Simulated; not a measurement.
**Simulated STM of Al(100)-(3x1) missing row**

Wanted: filled- and empty-state images of Al(100)-(3x1) missing row.

Program: an electronic-structure code. Level of theory: plane-wave DFT, PBEsol, built-in PAW, in the first sound run; inputs show where later runs differ. Results are calculated unless marked as measured.

## 1. The starting structure

The cell holds 11 atoms: 11 Al. Its edges and angles: a = 8.591 Å, b = 2.864 Å, c = 23.075 Å, α = 90.0°, β = 90.0°, γ = 90.0°. Vacuum lies along c.

## 2. Relaxing the slab

The structure is relaxed first, because levels and dipoles at a surface follow the positions of the outer atoms.

input.yaml

```yaml
crystal:
  lattice:
    - [8.5913473914, 0.0, 0.0]
    - [0.0, 2.8637824638, 0.0]
    - [0.0, 0.0, 23.075]
  atoms:
    - { symbol: Al, position: [0.16666667, 0.5, 0.3683640303] }
    - { symbol: Al, position: [0.5, 0.5, 0.3683640303] }
    - { symbol: Al, position: [0.83333333, 0.5, 0.3683640303] }
    - { symbol: Al, position: [0.0, 0.0, 0.4561213434] }
    - { symbol: Al, position: [0.33333333, 0.0, 0.4561213434] }
    - { symbol: Al, position: [0.66666667, 0.0, 0.4561213434] }
    - { symbol: Al, position: [0.16666667, 0.5, 0.5438786566] }
    - { symbol: Al, position: [0.5, 0.5, 0.5438786566] }
    - { symbol: Al, position: [0.83333333, 0.5, 0.5438786566] }
    - { symbol: Al, position: [0.0, 0.0, 0.6316359697] }
    - { symbol: Al, position: [0.33333333, 0.0, 0.6316359697] }
kpoints:
  mp_grid: { grid: [4, 10, 1] }
hamiltonian:
  xc: pbesol
scf:
  occupations: { method: fermi_dirac, width: 0.1 }
  convergence: { dr2_threshold: 1.0e-08 }
efield:
  axis: 3
  dipole_correction: true
  ramp_position: 0.97
  ramp_width: 0.06
relax:
  f_tol: 0.015
  max_steps: 90
  constraints: [{ sites: [0, 1, 2, 3, 4, 5] }]
output:
  write_potential: true
  write_density: true
  volumetric_format: npy
```

Run with:

```console
> dft run input.yaml --threads 2 --pin off --max-ram 3072MiB --backend cpu --events-out ev --progress --plain --runs-dir out
```

Numbers of over 12 decimals in the logs are rounded to 6 here.

Log:

```text
Engine: dft, aarch64-unknown-linux-gnu
Pseudopotentials: kind: paw
Pseudopotential: Al, paw, valence charge 3, recommended cutoff 420 eV (normal), Al.paw
Functional definition: PBEsol
  exchange = pbesol_x
  correlation = pbesol_c
Crystal: 11 atoms, lattice volume = 567.732 Å³
Basis set: ecut = 420 eV, 11081 PW (Γ), exchange–correlation on 120×40×320 points (8 copies of the dense FFT grid, shifted against one another)
Bands: 28, of which v1, the nominal top of the filled ones, is band 17 counted from 1 (16 counted from 0)
Symmetry: 4 space group operations
Space group: Pmm2 (ITA 25), of the structure as read, at distance tolerance 8.3e-5 Å
k-points: 18 of 40
Non-local potential: Al, projectors of the file, l = 0: 2, l = 1: 2, l = 2: 1
PAW form: soft (Blöchl's): semilocal exchange-correlation on the pseudo side does not see the compensation charge
PAW frozen core: Al, regenerated for the run's functional, and the local potential with it (the file was generated under x = pbe(κ = 0.804, μ = 0.219515), c = pbe(β = 0.066725))
PAW one-centre angular grid: Al, 110 points (default); XC on 64 Gauss nodes
Initial density: superposition of atomic densities (neutral atoms: chi_scale 0, normalization atom), corrected by the library's trained network
Initial wavefunctions: pseudopotential atomic-orbital guess
Functional: x = pbesol(κ = 0.804, μ = 0.123457), c = pbesol(β = 0.046)
SCF iter   1: F=—  HF=-5766.334872 eV  |F-HF|=—  |Δ(HF+E_count)|=         —  Δρ=1.47e-3  dr2=8.16e-2  ethr=1.77e-3  p=-0.002 e·Å  D=-5.80e-4 V/Å  ΔV_dip=0.01 eV  dr2_dipole=1.14e-2  V_vac-E_F(+/−)=4.25/4.23 eV  ⟨swp⟩=12.4  Hψ=3610  notcnv=0  defer=2
efield: sawtooth ramp at fractional position 0.9700 (set: `efield.ramp_position`, or a place that a band, a saddle search or an elastic batch's reference lends), width 0.0600; the density the first Hamiltonian is built on has a dipole p = -0.002 e·Å; the dipole correction subtracts the counter field D = -5.80e-4 V/Å, which shifts the + side's vacuum level by +0.01 eV against the − side's; the planar-averaged density in the ramp window peaks in size at 2.2e-5 e/Å³
preconditioner: auto → LDOS  [metal: Δε(μ)=0.022 eV  Ē_g=6.116 eV  σ=0.100 eV  W_gap=0.06  n_scr=48 (ndim 8)  ℏωp=9.0 eV  f_vac=0.533  D(μ)=5.00/eV (n_scr^D=22)  β→1.0]
SCF iter   2: F=—  HF=-5766.329766 eV  |F-HF|=—  |Δ(HF+E_count)|=   5.11e-3  Δρ=4.98e-4  dr2=2.94e-3  ethr=2.47e-4  p=0.008 e·Å  D=2.58e-3 V/Å  ΔV_dip=-0.06 eV  dr2_dipole=1.63e-4  V_vac-E_F(+/−)=4.32/4.38 eV  ⟨swp⟩=2.6  Hψ=884  notcnv=0  defer=10
SCF iter   3: F=—  HF=-5766.330072 eV  |F-HF|=—  |Δ(HF+E_count)|=   3.06e-4  Δρ=1.50e-4  dr2=5.19e-4  ethr=8.90e-6  p=0.011 e·Å  D=3.52e-3 V/Å  ΔV_dip=-0.08 eV  dr2_dipole=6.44e-6  V_vac-E_F(+/−)=4.32/4.40 eV  ⟨swp⟩=2.1  Hψ=856  notcnv=0  defer=10
SCF iter   4: F=—  HF=-5766.330025 eV  |F-HF|=—  |Δ(HF+E_count)|=   4.66e-5  Δρ=3.19e-5  dr2=2.04e-5  ethr=1.57e-6  p=0.011 e·Å  D=3.50e-3 V/Å  ΔV_dip=-0.08 eV  dr2_dipole=1.15e-7  V_vac-E_F(+/−)=4.31/4.39 eV  ⟨swp⟩=2.4  Hψ=824  notcnv=0  defer=10
SCF iter   5: F=—  HF=-5766.330084 eV  |F-HF|=—  |Δ(HF+E_count)|=   5.89e-5  Δρ=7.63e-6  dr2=8.65e-7  ethr=6.19e-8  p=0.011 e·Å  D=3.53e-3 V/Å  ΔV_dip=-0.08 eV  dr2_dipole=9.11e-9  V_vac-E_F(+/−)=4.31/4.39 eV  ⟨swp⟩=2.8  Hψ=794  notcnv=0  defer=10
SCF iter   6: F=—  HF=-5766.330069 eV  |F-HF|=—  |Δ(HF+E_count)|=   1.54e-5  Δρ=1.70e-6  dr2=3.23e-8  ethr=2.62e-9  p=0.011 e·Å  D=3.55e-3 V/Å  ΔV_dip=-0.08 eV  dr2_dipole=1.77e-9  V_vac-E_F(+/−)=4.31/4.39 eV  ⟨swp⟩=2.6  Hψ=860  notcnv=0  defer=10
SCF iter   7: F=-5766.330069 eV  HF=-5766.330069 eV  |F-HF|=6.56e-9  |Δ(HF+E_count)|=   4.72e-8  Δρ=4.00e-7  dr2=2.24e-9  ethr=3.03e-11  p=0.011 e·Å  D=3.55e-3 V/Å  ΔV_dip=-0.08 eV  dr2_dipole=1.61e-10  V_vac-E_F(+/−)=4.31/4.39 eV  ⟨swp⟩=10.1  Hψ=3399  notcnv=0
SCF 1 converged in 7 iterations: F = -5766.330069 eV  dr2 = 2.24e-9
  greatest PAW one-centre occupation: 0.491 electrons in one spin orbital (limit 2), on the Al atom at site 10 (counted from 0), in its partial waves of l = 0
relax step   1: F+E_penalty+E_count = -5766.33006878 eV  Δ(F+E_penalty+E_count) = +0.000e0 eV  max|allowed force component| = 2.529e-1 eV/Å  Δτ_max = 0.0000 Å  (7 SCF iters, accepted)
Initial density: handed on by an earlier stage of this run
Initial wavefunctions: those handed on with the density
iter 1 solved again at ethr=1.47e-4 eV; its pass at ethr=3.10e-3 eV (dr2=4.85e-2 eV) is discarded
SCF iter   1: F=—  HF=-5766.395541 eV  |F-HF|=—  |Δ(HF+E_count)|=         —  Δρ=1.56e-3  dr2=6.55e-2  ethr=1.47e-4  p=0.011 e·Å  D=3.55e-3 V/Å  ΔV_dip=-0.08 eV  dr2_dipole=5.22e-3  V_vac-E_F(+/−)=4.33/4.41 eV  ⟨swp⟩=2.2  Hψ=2412  notcnv=0  defer=11
efield: sawtooth ramp at fractional position 0.9700 (set: `efield.ramp_position`, or a place that a band, a saddle search or an elastic batch's reference lends), width 0.0600; the density the first Hamiltonian is built on has a dipole p = 0.011 e·Å; the dipole correction subtracts the counter field D = 3.55e-3 V/Å, which shifts the + side's vacuum level by -0.08 eV against the − side's; the planar-averaged density in the ramp window peaks in size at 1.4e-7 e/Å³
eigensolver tolerance schedule calibrated: the retry pair's looser diagonalisation under-reported the residual by θ = 0.26 (0.20/decade); ethr = c·dr2/N_el runs at the constant in force after the calibration composes with the one it found (an armed cap, an earlier calibration), c = 2.6e-2
preconditioner: auto → LDOS  [metal: Δε(μ)=0.048 eV  Ē_g=6.134 eV  σ=0.100 eV  W_gap=0.12  n_scr=48 (ndim 8)  ℏωp=9.0 eV  f_vac=0.536  D(μ)=4.60/eV (n_scr^D=22)  β→1.0]
SCF iter   2: F=—  HF=-5766.385691 eV  |F-HF|=—  |Δ(HF+E_count)|=   9.85e-3  Δρ=7.20e-4  dr2=1.03e-2  ethr=5.15e-5  p=0.013 e·Å  D=4.15e-3 V/Å  ΔV_dip=-0.10 eV  dr2_dipole=6.16e-4  V_vac-E_F(+/−)=4.29/4.39 eV  ⟨swp⟩=2.3  Hψ=891  notcnv=0  defer=11
SCF iter   3: F=—  HF=-5766.384781 eV  |F-HF|=—  |Δ(HF+E_count)|=   9.10e-4  Δρ=1.44e-4  dr2=4.66e-4  ethr=8.13e-6  p=0.012 e·Å  D=3.75e-3 V/Å  ΔV_dip=-0.09 eV  dr2_dipole=3.29e-6  V_vac-E_F(+/−)=4.30/4.39 eV  ⟨swp⟩=2.0  Hψ=836  notcnv=0  defer=11
SCF iter   4: F=—  HF=-5766.384762 eV  |F-HF|=—  |Δ(HF+E_count)|=   1.92e-5  Δρ=3.48e-5  dr2=1.22e-5  ethr=3.66e-7  p=0.013 e·Å  D=4.00e-3 V/Å  ΔV_dip=-0.09 eV  dr2_dipole=1.73e-7  V_vac-E_F(+/−)=4.30/4.39 eV  ⟨swp⟩=2.9  Hψ=1020  notcnv=0  defer=11
[...]
SCF iter   2: F=—  HF=-5766.386784 eV  |F-HF|=—  |Δ(HF+E_count)|=   1.07e-3  Δρ=2.73e-4  dr2=1.40e-3  ethr=1.58e-5  p=0.012 e·Å  D=3.91e-3 V/Å  ΔV_dip=-0.09 eV  dr2_dipole=6.72e-7  V_vac-E_F(+/−)=4.30/4.39 eV  ⟨swp⟩=2.8  Hψ=996  notcnv=0  defer=11
SCF iter   3: F=—  HF=-5766.386681 eV  |F-HF|=—  |Δ(HF+E_count)|=   1.03e-4  Δρ=4.98e-5  dr2=3.87e-5  ethr=4.24e-6  p=0.013 e·Å  D=4.15e-3 V/Å  ΔV_dip=-0.10 eV  dr2_dipole=1.36e-6  V_vac-E_F(+/−)=4.29/4.39 eV  ⟨swp⟩=2.4  Hψ=737  notcnv=0  defer=11
SCF iter   4: F=—  HF=-5766.386728 eV  |F-HF|=—  |Δ(HF+E_count)|=   4.74e-5  Δρ=1.07e-5  dr2=1.79e-6  ethr=1.17e-7  p=0.013 e·Å  D=4.15e-3 V/Å  ΔV_dip=-0.10 eV  dr2_dipole=2.07e-9  V_vac-E_F(+/−)=4.29/4.39 eV  ⟨swp⟩=2.4  Hψ=896  notcnv=0  defer=11
SCF iter   5: F=—  HF=-5766.386713 eV  |F-HF|=—  |Δ(HF+E_count)|=   1.57e-5  Δρ=2.60e-6  dr2=3.70e-8  ethr=5.42e-9  p=0.013 e·Å  D=4.18e-3 V/Å  ΔV_dip=-0.10 eV  dr2_dipole=3.21e-9  V_vac-E_F(+/−)=4.29/4.39 eV  ⟨swp⟩=2.5  Hψ=844  notcnv=0  defer=11
SCF iter   6: F=-5766.386713 eV  HF=-5766.386713 eV  |F-HF|=1.28e-8  |Δ(HF+E_count)|=   1.78e-7  Δρ=5.60e-7  dr2=6.87e-9  ethr=3.03e-11  p=0.013 e·Å  D=4.19e-3 V/Å  ΔV_dip=-0.10 eV  dr2_dipole=4.28e-10  V_vac-E_F(+/−)=4.29/4.39 eV  ⟨swp⟩=10.1  Hψ=3357  notcnv=0
SCF 3 converged in 6 iterations: F = -5766.386713 eV  dr2 = 6.87e-9
relax step   3: F+E_penalty+E_count = -5766.38671280 eV  Δ(F+E_penalty+E_count) = -1.927e-3 eV  max|allowed force component| = 2.453e-2 eV/Å  Δτ_max = 0.0338 Å  (6 SCF iters, accepted)
SCF iter   1: F=—  HF=-5766.387033 eV  |F-HF|=—  |Δ(HF+E_count)|=         —  Δρ=1.22e-4  dr2=4.97e-4  ethr=1.19e-5  p=0.013 e·Å  D=4.19e-3 V/Å  ΔV_dip=-0.10 eV  dr2_dipole=3.61e-6  V_vac-E_F(+/−)=4.29/4.39 eV  ⟨swp⟩=2.0  Hψ=1278  notcnv=0  defer=11
efield: sawtooth ramp at fractional position 0.9700 (set: `efield.ramp_position`, or a place that a band, a saddle search or an elastic batch's reference lends), width 0.0600; the density the first Hamiltonian is built on has a dipole p = 0.013 e·Å; the dipole correction subtracts the counter field D = 4.19e-3 V/Å, which shifts the + side's vacuum level by -0.10 eV against the − side's; the planar-averaged density in the ramp window peaks in size at 6.0e-8 e/Å³
preconditioner: auto → LDOS  [metal: Δε(μ)=0.018 eV  Ē_g=6.131 eV  σ=0.100 eV  W_gap=0.04  n_scr=48 (ndim 8)  ℏωp=9.0 eV  f_vac=0.536  D(μ)=4.61/eV (n_scr^D=22)  β→1.0]
SCF iter   2: F=—  HF=-5766.386936 eV  |F-HF|=—  |Δ(HF+E_count)|=   9.74e-5  Δρ=8.09e-5  dr2=1.35e-4  ethr=1.51e-6  p=0.013 e·Å  D=4.27e-3 V/Å  ΔV_dip=-0.10 eV  dr2_dipole=2.11e-7  V_vac-E_F(+/−)=4.29/4.39 eV  ⟨swp⟩=2.3  Hψ=890  notcnv=0  defer=11
SCF iter   3: F=—  HF=-5766.386933 eV  |F-HF|=—  |Δ(HF+E_count)|=   2.92e-6  Δρ=1.43e-5  dr2=4.19e-6  ethr=4.09e-7  p=0.013 e·Å  D=4.17e-3 V/Å  ΔV_dip=-0.10 eV  dr2_dipole=7.83e-8  V_vac-E_F(+/−)=4.29/4.39 eV  ⟨swp⟩=2.4  Hψ=778  notcnv=0  defer=11
SCF iter   4: F=—  HF=-5766.386957 eV  |F-HF|=—  |Δ(HF+E_count)|=   2.46e-5  Δρ=2.89e-6  dr2=1.03e-7  ethr=1.27e-8  p=0.013 e·Å  D=4.17e-3 V/Å  ΔV_dip=-0.10 eV  dr2_dipole=6.77e-9  V_vac-E_F(+/−)=4.29/4.39 eV  ⟨swp⟩=2.8  Hψ=951  notcnv=0  defer=11
SCF iter   5: F=-5766.386958 eV  HF=-5766.386957 eV  |F-HF|=2.93e-8  |Δ(HF+E_count)|=   1.15e-7  Δρ=8.30e-7  dr2=5.66e-9  ethr=3.03e-11  p=0.013 e·Å  D=4.16e-3 V/Å  ΔV_dip=-0.10 eV  dr2_dipole=7.67e-10  V_vac-E_F(+/−)=4.29/4.39 eV  ⟨swp⟩=10.2  Hψ=3342  notcnv=0
SCF 4 converged in 5 iterations: F = -5766.386958 eV  dr2 = 5.66e-9
relax step   4: F+E_penalty+E_count = -5766.38695752 eV  Δ(F+E_penalty+E_count) = -2.447e-4 eV  max|allowed force component| = 2.057e-3 eV/Å  Δτ_max = 0.0072 Å  (5 SCF iters, accepted)
NSCF: frozen V_eff on 18 k-points
the band table was solved once a step of the walk had ended and its energy, with any forces and stress, was formed, with the checks that follow a solve (3731 applications of the Hamiltonian). They found nothing against the state; the energy, forces and stress were not computed again (output.eigenvalues in the input reference)
WARN: The output density's exchange-correlation potential varies sharply where the density is thin. Do not read a vacuum level from v_tot or v_xc, or from such a field of the output density. On a cell that repeats whose density bears no net charge and no dipole along the vacuum's axis use v_es (v_loc + v_h of the components); under efield.dipole_correction with no amplitude use v_es + v_field, which holds any externa [...]
SCF converged after 5 iterations
Free energy (F): -5766.386958 eV
Harris-Foulkes:  -5766.386957 eV  (|F-HF|=2.93e-8)
Internal energy: -5766.230631 eV  (E = F + TS)
E sigma→0 (E₀):  -5766.308794 eV
Entropy (-TS):   -0.156327 eV (-14.212 meV/atom)
Fermi energy:    -0.376279 eV
Dipole field:    D = 0.004139 V/Å  (p = 0.012985 e·Å, saw-weighted, corrected)
Work function:   Φ+ = 4.2920 eV   Φ− = 4.3875 eV
Levels:          The Fermi level and band energies are counted from a zero that moves with the ramp; work functions are not
--- Per-component energies (eV) ---
  E_band       = -143.623079
  E_kinetic    = 234.958320
  E_local      = -6775.452299  (includes V_loc(G=0)·N_el)
  E_nonlocal   = 116.282464
  E_hartree    = 3313.775938
  E_xc         = -423.529722
  E_vxc        = -307.697977  (∫ρ·V_xc dr)
  E_paw        = -5001.194542  (= ΣΔE_a)
  E_vpaw       = -39.306306  (= ΣTr[D̂ρ^β])
  E_aug_tail   = -0.000027  (compensation charges beyond the density's cutoff)
  E_efield     = 0.000027  (sawtooth field / dipole correction)
  E_vefield    = 0.038358  (∫n·V_field dr)
  E_ewald      = 2768.718681
  E_core_change = 0.210529  (= ΣΔE_core)
  E_smearing   = -0.156327  (= −TS)
  E_closure    = -0.000000  (closes the sum)
  Σ components = -5766.386958   (vs F -5766.386958, Δ=0.00e0)
--- Forces (eV/Å), atoms counted from 1 ---
  atom   1  Al     0.00000000     0.00000000    -0.04462677
  atom   2  Al    -0.06541851     0.00000000    -0.02835713
  atom   3  Al     0.06541851     0.00000000    -0.02835713
  atom   4  Al    -0.08893641     0.00000000     0.00323723
  atom   5  Al     0.08893641     0.00000000     0.00323723
  atom   6  Al     0.00000000     0.00000000     0.09311856
  atom   7  Al     0.00000000     0.00000000    -0.00029347
  atom   8  Al     0.00137890     0.00000000    -0.00102160
  atom   9  Al    -0.00137890     0.00000000    -0.00102160
  atom  10  Al     0.00016129     0.00000000     0.00205665
  atom  11  Al    -0.00016129     0.00000000     0.00205665
  max |Σ_I F_I| component: 2.86e-5 eV/Å
--- Band table (eV; the first three rows and the last of 18) ---
  k-point 0: bands = [... 13 lower, -2.2804, -1.6605, -1.2265, -0.6534, -0.1428, 0.5220, 1.2455, 1.5552, ... 7 higher]
  k-point 1: bands = [... 13 lower, -2.1136, -1.4937, -1.0635, -0.4938, 0.0237, 0.6819, 1.4041, 1.7121, ... 7 higher]
  k-point 2: bands = [... 13 lower, -1.6202, -0.9995, -0.5895, -0.0457, 0.2304, 0.5193, 1.1524, 1.5983, ... 7 higher]
  k-point 17: bands = [... 13 lower, -1.7307, -1.3950, -1.0518, -0.8880, -0.6876, 0.1808, 0.1963, 0.4121, ... 7 higher]
--- Relaxed structure (4 steps of the walk, 4 accepted, 0 SCFs on fresh bases) ---
  F+E_penalty+E_count = -5766.38695752 eV   max|allowed force component| = 2.057e-3 eV/Å
  atoms:
    - { symbol: Al, position: [0.166667, 0.5, 0.368364] }
    - { symbol: Al, position: [0.500000, 0.5, 0.368364] }
    - { symbol: Al, position: [0.833333, 0.5, 0.368364] }
    - { symbol: Al, position: [1.6666666607429385e-9, 0.0, 0.4561213434] }
    - { symbol: Al, position: [0.333333, 0.0, 0.4561213434] }
    - { symbol: Al, position: [0.666667, 0.0, 0.4561213434] }
    - { symbol: Al, position: [0.166667, 0.5, 0.540059] }
    - { symbol: Al, position: [0.504404, 0.5, 0.547934] }
    - { symbol: Al, position: [0.828929, 0.5, 0.547934] }
    - { symbol: Al, position: [0.0089241, 0.0, 0.628461] }
    - { symbol: Al, position: [0.324409, 0.0, 0.628461] }
```

The job ended after 2.7 min (2 threads of Arm Neoverse N1, shared host; peak memory 0.72 GiB).

Relaxation path:

| step | energy less that of the first step (eV) | largest force component (eV/Å) |
| --- | --- | --- |
| 1 | 0.0000 | 0.2529 |
| 2 | -0.0547 | 0.0597 |
| 3 | -0.0566 | 0.0245 |
| 4 | -0.0569 | 0.0021 |

The run keeps the 4 symmetry operations that it works with, so distortions that break them were not tested.

The atoms that moved most (Å):

| atom | dx | dy | dz | length |
| --- | --- | --- | --- | --- |
| Al10 | 0.077 | 0.000 | -0.073 | 0.106 |
| Al11 | -0.077 | 0.000 | -0.073 | 0.106 |
| Al8 | 0.038 | 0.000 | 0.094 | 0.101 |
| Al9 | -0.038 | 0.000 | 0.094 | 0.101 |
| Al7 | 0.000 | 0.000 | -0.088 | 0.088 |

This step gave:

* energy at zero smearing: -5766.3088 eV
* work function, upper face: 4.292 eV
* work function, lower face: 4.387 eV
* dipole along the normal: 0.01299 e·Å
* step between the vacuum levels: -0.09550 eV

The relaxation took 4 steps and lowered the energy by 0.057 eV; the largest force on the free atoms ends at 0.0021 eV/Å.

The work function of the upper face is 4.29 eV.

[end of part 1 of 3]

[Logs are printed without paths, hosts, clocks, repeated set-up lines and the standing remarks that a program may print on its own settings, such as how far it seeks lower states.]

[Hosts, paths, dates, database ids (printed as entryN), source tags and the programs' standing remarks are cut or masked in the printed files.]
